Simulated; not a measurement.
# SiBi (built on the sites of a database entry of SnSb): converging a phonon calculation, part 2 of 3

How do the frequencies of SiBi (built on the sites of a database entry of SnSb) move with q mesh, k mesh and cutoff?

DFT LDA, scalar-relativistic, plane waves, PAW.

So far, highest frequency on the path or at a solved wavevector (cm⁻¹): step 3 (phonons on a q mesh) 261. The relaxed cell has a = 5.762 Å (conventional setting).

The structure was built from a prototype and need not be the compound's stable phase.

### Step 4. Another q mesh, q mesh 2×2×2

The q mesh is changed to 2×2×2, to see how far the force constants must reach.

Input file input.yaml:

```yaml
crystal:
  lattice:
    - [0.0, 2.8811536828, 2.8811536828]
    - [2.8811536828, 0.0, 2.8811536828]
    - [2.8811536828, 2.8811536828, 0.0]
  atoms:
    - { symbol: Si, position: [0.0, 0.0, 0.0] }
    - { symbol: Bi, position: [0.5, 0.5, 0.5] }
kpoints:
  mp_grid: { grid: [12, 12, 12] }
hamiltonian:
  xc: lda
scf:
  occupations: { method: methfessel_paxton, width: 0.2 }
output:
  eigenvalues: true
phonons:
  method: dfpt
  qmesh: [2, 2, 2]
  temperatures: { t_max: 1000, t_step: 50 }
  qpath:
    path:
      - [[0.0, 0.0, 0.0], [0.5, 0.0, 0.5], [0.625, 0.25, 0.625]]
      - [[0.375, 0.375, 0.75], [0.0, 0.0, 0.0], [0.5, 0.5, 0.5], [0.5, 0.25, 0.75], [0.5, 0.0, 0.5]]
    npoints: 10
```

Run with:

```
> dft run input.yaml --threads 4 --pin off --max-ram 14336MiB --backend cpu --events-out ev --progress --plain --runs-dir out
```

Numbers of over 12 decimals in the logs are rounded to 6 here.

The program printed:

```text
[...]
Crystal: 2 atoms, lattice volume = 47.833 Å³
Basis set: ecut = 420 eV, 941 PW (Γ), exchange–correlation on 60×60×60 points (8 copies of the dense FFT grid, shifted against one another)
Bands: 14, of which v1, the nominal top of the filled ones, is band 10 counted from 1 (9 counted from 0)
Symmetry: 48 space group operations
k-points: 72 of 1728
[...]
SCF iter   1: F=—  HF=-12693.761086 eV  |F-HF|=—  |Δ(HF+E_count)|=         —  Δρ=4.21e-3  dr2=6.02e-3  ethr=1.77e-3  ⟨swp⟩=5.4  Hψ=5567  notcnv=0
[...]
SCF iter   9: F=-12693.759175 eV  HF=-12693.759175 eV  |F-HF|=3.64e-12  |Δ(HF+E_count)|=  4.00e-11  S|Δr|=    0.00e0  Δρ=5.61e-8  dr2=2.00e-12  ethr=1.00e-12  ⟨swp⟩=6.3  Hψ=4499  notcnv=0
SCF 1 converged in 9 iterations: F = -12693.759175 eV  dr2 = 2.00e-12
[...]
SCF converged after 9 iterations
[...]
Free energy (F): -12693.759175 eV
[...]
Internal energy: -12693.758928 eV  (E = F + TS)
E sigma→0 (E₀):  -12693.759113 eV
Entropy (-TS):   -0.000248 eV (-0.124 meV/atom)
Fermi energy:    10.243942 eV
[...]
--- Band table (eV; the first three rows and the last of 72) ---
  k-point 0: bands = [... 6 lower, 7.5535, 9.5233, 9.5233, 9.5233, 15.1529, 15.1529, 15.1529, 15.7286]
  k-point 1: bands = [... 6 lower, 6.8868, 9.5298, 9.5298, 9.9664, 14.6366, 14.6366, 14.7253, 15.7096]
  k-point 2: bands = [... 6 lower, 5.6425, 9.5611, 9.5611, 10.5512, 13.6859, 13.6859, 13.9647, 15.8716]
  k-point 71: bands = [... 6 lower, 3.0247, 5.4430, 5.4430, 11.5768, 11.7652, 15.9600, 15.9600, 18.8669]
[...]
ASR residual: 9.573e-5 → 0.000e0 eV/Å²; symmetrization residual: 5.342e-6 eV/Å²
  ASR residual per site (eV/Å²): 6.13e-6 9.57e-5
  Γ frequencies (cm⁻¹): 0.00 0.00 0.00 140.23 140.23 140.23
--- Phonons (arbitrary-q DFPT): 3 irreducible q on the 2×2×2 mesh ---
[...]
interpolated dispersion: 62 rows × 6 modes
[...]
```

The job ended after 63 s (4 threads of Arm Neoverse N1, shared host; peak memory 1 GiB).

Numbers from this step:

| Quantity | Value |
| --- | --- |
| mean frequency | 130.6 cm⁻¹ |
| Debye temperature (second moment) | 271 K |
| logarithmic mean frequency | 113 cm⁻¹ |
| zero-point energy per atom | 24.29 meV |
| heat capacity at 300 K | 23.96 J/(mol atoms K) |
| vibrational entropy at 300 K | 40.73 J/(mol atoms K) |
| edges of the widest gap between branches, on path and mesh | 99.4, 127.8 cm⁻¹ |

Frequencies (cm⁻¹) solved at each irreducible wavevector; negative means imaginary. Frequencies by wavevector, by row:

```
q in reciprocal lattice units  star  mode 1  mode 2  mode 3  mode 4  mode 5  mode 6
                        0 0 0     1       0       0       0   140.2   140.2   140.2
                     0 0 -0.5     4    79.8    79.8    99.4   221.8   221.8   260.6
                  0 -0.5 -0.5     3    28.8    28.8    51.8   127.8   127.8   181.8
```

Interpolated from a 2×2×2 q mesh, rough between the solved points. The phonon branches at the labelled points (cm⁻¹):

```
    point  branch 1  branch 2  branch 3  branch 4  branch 5  branch 6
        Γ         0         0         0       140       140       140
  halfway        50        50        76       171       171       188
        X        29        29        52       128       128       182
  halfway        39        45        58       138       145       187
        U        55        66        67       162       180       199
jump to K        55        66        67       162       180       199
  halfway        64        68        81       186       198       212
        Γ         0         0         0       140       140       140
  halfway        62        62        76       184       184       207
        L        80        80        99       222       222       261
  halfway        70        74        86       194       206       228
        W        62        64        64       164       190       190
  halfway        48        50        61       146       156       190
        X        29        29        52       128       128       182
```

The phonon branches as a text plot (rows in cm⁻¹):

```
    255 |                                      *****
    244 |                                     *     *
    233 |                                            **
    223 |                    ***             *  ****
    212 |                  ******           * **   *** **
    201 |                ***    **           *       ****
    190 |      *****   **   ******         *          ** ******
    179 |    **     ***   **     ***        *           *      **
    168 |   *****        *        **      **             *****
    157 |  **    *      ***         *    **                 *
    147 | *       **   **           **  **                   **
    136 |*          * **              **                      **
    125 |            **                                         *
    114 |
    103 |                                       ***
     92 |                                     **   ***
     81 |                   *****            * *********
     71 |    *****       *********          ***     ******
     60 |   *     ***  *****    ****       **           *******
     49 |  * *****   *****        ***     **                 ****
     38 |   *     **   *            *    **                   **
     27 | **        ***              *   *                      *
     16 | *                          *  *
      5 |*                            **
         Γ           X  U|K            Γ         L        W     X
```

The mean frequency is 130.6 cm⁻¹, +3.1 cm⁻¹ against the base run.

On this path the spectrum ends at 261 cm⁻¹ (at L). No branch goes imaginary on this path.

### Step 5. Another q mesh, q mesh 3×3×3

The q mesh is changed to 3×3×3, to see how far the force constants must reach.

Edit input.yaml of step 4 so:

```diff
@@ -18,3 +18,3 @@
   method: dfpt
-  qmesh: [2, 2, 2]
+  qmesh: [3, 3, 3]
   temperatures: { t_max: 1000, t_step: 50 }
```

The program printed:

```text
[...]
Crystal: 2 atoms, lattice volume = 47.833 Å³
Basis set: ecut = 420 eV, 941 PW (Γ), exchange–correlation on 60×60×60 points (8 copies of the dense FFT grid, shifted against one another)
Bands: 14, of which v1, the nominal top of the filled ones, is band 10 counted from 1 (9 counted from 0)
Symmetry: 48 space group operations
k-points: 72 of 1728
[...]
interpolated dispersion: 62 rows × 6 modes
[...]
zero-point energy: 0.047204 eV/cell   skipped modes (ω ≤ 0): 27, of them read as no rigid motion or as one in doubt: 24 (5.053e-2 modes/cell left out, lowest -17.77 cm⁻¹)   left out of the sums: 8.48e-3 of the cell's modes: C_V's classical limit lies that fraction below 3 k_B per atom; for a crystal, a wire or a layer, F and S can be off by more, and a phonons.interpolated_qmesh denser along its periods is the remedy for the sampling
[key lines of the parts left out:]
SCF converged after 9 iterations
Free energy (F): -12693.759175 eV
Fermi energy:    10.243942 eV
```

It took 3 min on 4 threads; peak memory 1.7 GiB; 12 min of CPU time.

### Step 6. Another q mesh, q mesh 6×6×6

The q mesh is changed to 6×6×6, to see how far the force constants must reach.

Edit input.yaml of step 5 so:

```diff
@@ -18,3 +18,3 @@
   method: dfpt
-  qmesh: [3, 3, 3]
+  qmesh: [6, 6, 6]
   temperatures: { t_max: 1000, t_step: 50 }
```

The program printed:

```text
[...]
Crystal: 2 atoms, lattice volume = 47.833 Å³
Basis set: ecut = 420 eV, 941 PW (Γ), exchange–correlation on 60×60×60 points (8 copies of the dense FFT grid, shifted against one another)
Bands: 14, of which v1, the nominal top of the filled ones, is band 10 counted from 1 (9 counted from 0)
Symmetry: 48 space group operations
k-points: 72 of 1728
[...]
k-point 71: bands = [... 6 lower, 3.0247, 5.4430, 5.4430, 11.5768, 11.7652, 15.9600, 15.9600, 18.8669]
[...]
ASR residual: 9.573e-5 → 0.000e0 eV/Å²; symmetrization residual: 5.342e-6 eV/Å²
  ASR residual per site (eV/Å²): 6.13e-6 9.57e-5
  Γ frequencies (cm⁻¹): 0.00 0.00 0.00 140.23 140.23 140.23
--- Phonons (arbitrary-q DFPT): 16 irreducible q on the 6×6×6 mesh ---
[...]
interpolated dispersion: 62 rows × 6 modes
[...]
[key lines of the parts left out:]
SCF converged after 9 iterations
Free energy (F): -12693.759175 eV
Fermi energy:    10.243942 eV
```

Elapsed: 22 min, on 4 threads; peak memory 3 GiB.

The mean frequency is 127.6 cm⁻¹, +0.1 cm⁻¹ against the base run.

### Step 7. The series together

Times are for 4 threads of Arm Neoverse N1, shared host. Results by setting:

```
no.  q mesh    k-mesh  lowest frequency on the path (cm⁻¹)    time  memory (GiB)
  1   2×2×2  12×12×12                                    0    63 s           1.0
  2   3×3×3  12×12×12                               -18.62   3 min           1.7
  3   6×6×6  12×12×12                                    0  22 min           3.0
```

The runs together. The phonon density of states by wavenumber; read off at these points; values in 1/cm⁻¹/cell:

```
wavenumber (cm⁻¹)  2×2×2, 12×12×12  3×3×3, 12×12×12  6×6×6, 12×12×12
                2           1.0e-5          0.00262           1.0e-5
               12           1.4e-4          0.00308           6.9e-4
               22           7.7e-4          0.00658          0.00362
               28          0.00134          0.00975          0.00714
               38          0.00755           0.0290           0.0255
               48           0.0217           0.0421           0.0456
               58           0.0554           0.0412           0.0528
               68            0.109           0.0490           0.0529
               72            0.104           0.0592           0.0625
               82           0.0420           0.0472           0.0443
               92           0.0148           0.0244           0.0141
              102                0           2.0e-5           2.1e-4
              112                0                0          0.00265
              118                0                0          0.00325
              128           1.4e-4          0.00321          0.00399
              138          0.00346           0.0108           0.0101
              148          0.00846            0.022           0.0122
              152           0.0112           0.0222           0.0139
              162           0.0198           0.0247           0.0214
              172           0.0337           0.0322           0.0366
              182           0.0402           0.0319           0.0349
              192           0.0580           0.0296           0.0331
              198           0.0563           0.0304           0.0341
              208           0.0515           0.0352           0.0404
              218           0.0275           0.0204           0.0310
              228            0.012           0.0246           0.0273
              238          0.00779           0.0193           0.0125
              242          0.00627           0.0146          0.00693
              252          0.00355          0.00554          0.00336
              262           1.0e-5          0.00161           2.0e-5
```

The runs together, line Bi. Table of partial phonon density of states, Bi by wavenumber; read off at these points; values in 1/cm⁻¹/cell:

```
wavenumber (cm⁻¹)  2×2×2, 12×12×12  3×3×3, 12×12×12  6×6×6, 12×12×12
            -10.0                0          0.00168                0
              0.0           9.5e-5           8.2e-4           9.4e-5
             10.0                0          0.00228           4.5e-4
             20.0           9.0e-4          0.00405          0.00280
             30.0          0.00290           0.0157           0.0132
             40.0          0.00851           0.0245           0.0238
             50.0           0.0279           0.0373           0.0482
             60.0           0.0652           0.0390           0.0497
             70.0            0.108           0.0521           0.0558
             76.8           0.0736           0.0691           0.0708
             80.0           0.0527           0.0562           0.0591
             90.0           0.0206           0.0388           0.0335
            100.0          0.00205          0.00293          0.00154
            110.0                0                0           9.2e-5
            120.0                0           1.1e-5           3.1e-4
            130.0           1.3e-4           6.3e-4           3.3e-4
            140.0           2.8e-4          0.00193          0.00121
            150.0           6.7e-4          0.00176           9.7e-4
            160.0           7.5e-4          0.00142          0.00165
            170.0           9.4e-4          0.00198          0.00284
            180.0           1.0e-3          0.00231          0.00255
            190.0          0.00147          0.00110          0.00151
            200.0          0.00127           6.1e-4           8.1e-4
            210.0           7.2e-4           3.7e-4           5.3e-4
            220.0           1.6e-4           1.7e-4           2.6e-4
            230.0           7.3e-5           1.3e-4           8.7e-5
            240.0           3.0e-5           5.8e-5           3.1e-5
            250.0           1.0e-5           2.1e-5           1.5e-5
            260.0                0           5.8e-6                0
```

### Step 8. Another k mesh, k-mesh 4×4×4, q mesh 2×2×2

The k mesh is changed to 4×4×4 on a small fixed q mesh, to find the coarsest that serves.

Edit input.yaml of step 6 so:

```diff
@@ -9,3 +9,3 @@
 kpoints:
-  mp_grid: { grid: [12, 12, 12] }
+  mp_grid: { grid: [4, 4, 4] }
 hamiltonian:
@@ -18,3 +18,3 @@
   method: dfpt
-  qmesh: [6, 6, 6]
+  qmesh: [2, 2, 2]
   temperatures: { t_max: 1000, t_step: 50 }
```

The program printed:

```text
[...]
Crystal: 2 atoms, lattice volume = 47.833 Å³
Basis set: ecut = 420 eV, 941 PW (Γ), exchange–correlation on 60×60×60 points (8 copies of the dense FFT grid, shifted against one another)
Bands: 14, of which v1, the nominal top of the filled ones, is band 10 counted from 1 (9 counted from 0)
Symmetry: 48 space group operations
k-points: 8 of 64
[...]
SCF iter   1: F=—  HF=-12693.703773 eV  |F-HF|=—  |Δ(HF+E_count)|=         —  Δρ=4.26e-3  dr2=7.00e-3  ethr=1.77e-3  ⟨swp⟩=5.4  Hψ=613  notcnv=0
[...]
SCF iter   7: F=-12693.701153 eV  HF=-12693.701153 eV  |F-HF|=3.64e-12  |Δ(HF+E_count)|=   1.02e-9  S|Δr|=    0.00e0  Δρ=9.86e-8  dr2=5.07e-12  ethr=1.00e-12  ⟨swp⟩=5.6  Hψ=614  notcnv=0
SCF 1 converged in 7 iterations: F = -12693.701153 eV  dr2 = 5.07e-12
[...]
SCF converged after 7 iterations
[...]
Free energy (F): -12693.701153 eV
[...]
Internal energy: -12693.687630 eV  (E = F + TS)
E sigma→0 (E₀):  -12693.697772 eV
Entropy (-TS):   -0.013522 eV (-6.761 meV/atom)
Fermi energy:    10.189795 eV
[...]
--- Band table (eV; the first three rows and the last of 8) ---
  k-point 0: bands = [... 6 lower, 7.5573, 9.5273, 9.5273, 9.5273, 15.1557, 15.1557, 15.1557, 15.7306]
  k-point 1: bands = [... 6 lower, 4.3162, 9.6483, 9.6483, 10.8997, 12.7363, 12.7363, 13.2019, 16.5251]
  k-point 2: bands = [... 6 lower, 1.6130, 10.2762, 10.2762, 10.8645, 10.8645, 11.5029, 11.6428, 19.6298]
  k-point 7: bands = [... 6 lower, 3.0279, 5.4461, 5.4461, 11.5799, 11.7690, 15.9623, 15.9623, 18.8700]
[...]
ASR residual: 1.898e-4 → 0.000e0 eV/Å²; symmetrization residual: 3.311e-6 eV/Å²
  ASR residual per site (eV/Å²): 4.01e-5 1.90e-4
  Γ frequencies (cm⁻¹): 0.00 0.00 0.00 136.06 136.06 136.06
--- Phonons (arbitrary-q DFPT): 3 irreducible q on the 2×2×2 mesh ---
[...]
interpolated dispersion: 62 rows × 6 modes
[...]
```

It took 7.2 s on 4 threads; peak memory 0.4 GiB; 23 s of CPU time.

The run finished; it serves as a test, and its numbers are not taken as the result.

### Step 9. Another k mesh, k-mesh 6×6×6, q mesh 2×2×2

The k mesh is changed to 6×6×6 on a small fixed q mesh, to find the coarsest that serves.

Edit input.yaml of step 8 so:

```diff
@@ -9,3 +9,3 @@
 kpoints:
-  mp_grid: { grid: [4, 4, 4] }
+  mp_grid: { grid: [6, 6, 6] }
 hamiltonian:
```

The program printed:

```text
[...]
Crystal: 2 atoms, lattice volume = 47.833 Å³
Basis set: ecut = 420 eV, 941 PW (Γ), exchange–correlation on 60×60×60 points (8 copies of the dense FFT grid, shifted against one another)
Bands: 14, of which v1, the nominal top of the filled ones, is band 10 counted from 1 (9 counted from 0)
Symmetry: 48 space group operations
k-points: 16 of 216
[...]
SCF iter   1: F=—  HF=-12693.770220 eV  |F-HF|=—  |Δ(HF+E_count)|=         —  Δρ=3.93e-3  dr2=4.90e-3  ethr=1.77e-3  ⟨swp⟩=5.5  Hψ=1251  notcnv=0
[...]
SCF iter   8: F=-12693.767828 eV  HF=-12693.767828 eV  |F-HF|=9.09e-12  |Δ(HF+E_count)|=  1.15e-10  S|Δr|=    0.00e0  Δρ=7.63e-8  dr2=3.03e-12  ethr=1.00e-12  ⟨swp⟩=6.4  Hψ=995  notcnv=0
SCF 1 converged in 8 iterations: F = -12693.767828 eV  dr2 = 3.03e-12
[...]
SCF converged after 8 iterations
[...]
Free energy (F): -12693.767828 eV
[...]
Internal energy: -12693.769298 eV  (E = F + TS)
E sigma→0 (E₀):  -12693.768196 eV
Entropy (-TS):   0.001470 eV (0.735 meV/atom)
Fermi energy:    10.146806 eV
[...]
--- Band table (eV; the first three rows and the last of 16) ---
  k-point 0: bands = [... 6 lower, 7.5613, 9.5287, 9.5287, 9.5287, 15.1558, 15.1558, 15.1558, 15.7306]
  k-point 1: bands = [... 6 lower, 5.6489, 9.5661, 9.5661, 10.5570, 13.6897, 13.6897, 13.9691, 15.8738]
  k-point 2: bands = [... 6 lower, 3.0699, 9.8118, 9.8118, 11.0964, 11.8986, 11.8986, 12.5306, 17.6253]
  k-point 15: bands = [... 6 lower, 3.3075, 4.8950, 6.1249, 9.5994, 13.9632, 14.3400, 17.7321, 18.1933]
[...]
ASR residual: 1.480e-4 → 0.000e0 eV/Å²; symmetrization residual: 3.782e-6 eV/Å²
  ASR residual per site (eV/Å²): 2.58e-5 1.48e-4
  Γ frequencies (cm⁻¹): 0.00 0.00 0.00 167.71 167.71 167.71
--- Phonons (arbitrary-q DFPT): 3 irreducible q on the 2×2×2 mesh ---
[...]
interpolated dispersion: 62 rows × 6 modes
[...]
```

It took 13 s on 4 threads; peak memory 0.48 GiB.

The run finished; it serves as a test, and its numbers are not taken as the result.

### Step 10. Another k mesh, k-mesh 8×8×8, q mesh 2×2×2

The k mesh is changed to 8×8×8 on a small fixed q mesh, to find the coarsest that serves.

Edit input.yaml of step 9 so:

```diff
@@ -9,3 +9,3 @@
 kpoints:
-  mp_grid: { grid: [6, 6, 6] }
+  mp_grid: { grid: [8, 8, 8] }
 hamiltonian:
```

The program printed:

```text
[...]
Crystal: 2 atoms, lattice volume = 47.833 Å³
Basis set: ecut = 420 eV, 941 PW (Γ), exchange–correlation on 60×60×60 points (8 copies of the dense FFT grid, shifted against one another)
Bands: 14, of which v1, the nominal top of the filled ones, is band 10 counted from 1 (9 counted from 0)
Symmetry: 48 space group operations
k-points: 29 of 512
[...]
k-point 28: bands = [... 6 lower, 3.0287, 5.4437, 5.4437, 11.5800, 11.7649, 15.9616, 15.9616, 18.8679]
[...]
ASR residual: 3.190e-5 → 0.000e0 eV/Å²; symmetrization residual: 2.654e-6 eV/Å²
  ASR residual per site (eV/Å²): 9.60e-6 3.19e-5
  Γ frequencies (cm⁻¹): 0.00 0.00 0.00 152.84 152.84 152.84
--- Phonons (arbitrary-q DFPT): 3 irreducible q on the 2×2×2 mesh ---
[...]
interpolated dispersion: 62 rows × 6 modes
[...]
[key lines of the parts left out:]
SCF converged after 9 iterations
Free energy (F): -12693.763805 eV
Fermi energy:    10.230757 eV
```

It took 23 s on 4 threads; peak memory 0.56 GiB; 87 s of CPU time.

The highest optical mode at the zone centre (no LO-TO term) is 152.8 cm⁻¹, +12.6 cm⁻¹ against the base run.

(Part 2 of 3 ends here.)

[Logs are printed without paths, hosts, clocks, repeated set-up lines and the standing remarks that a program may print on its own settings, such as how far it seeks lower states.]

[Hosts, paths, dates, database ids (printed as entryN), source tags and the programs' standing remarks are cut or masked in the printed files.]
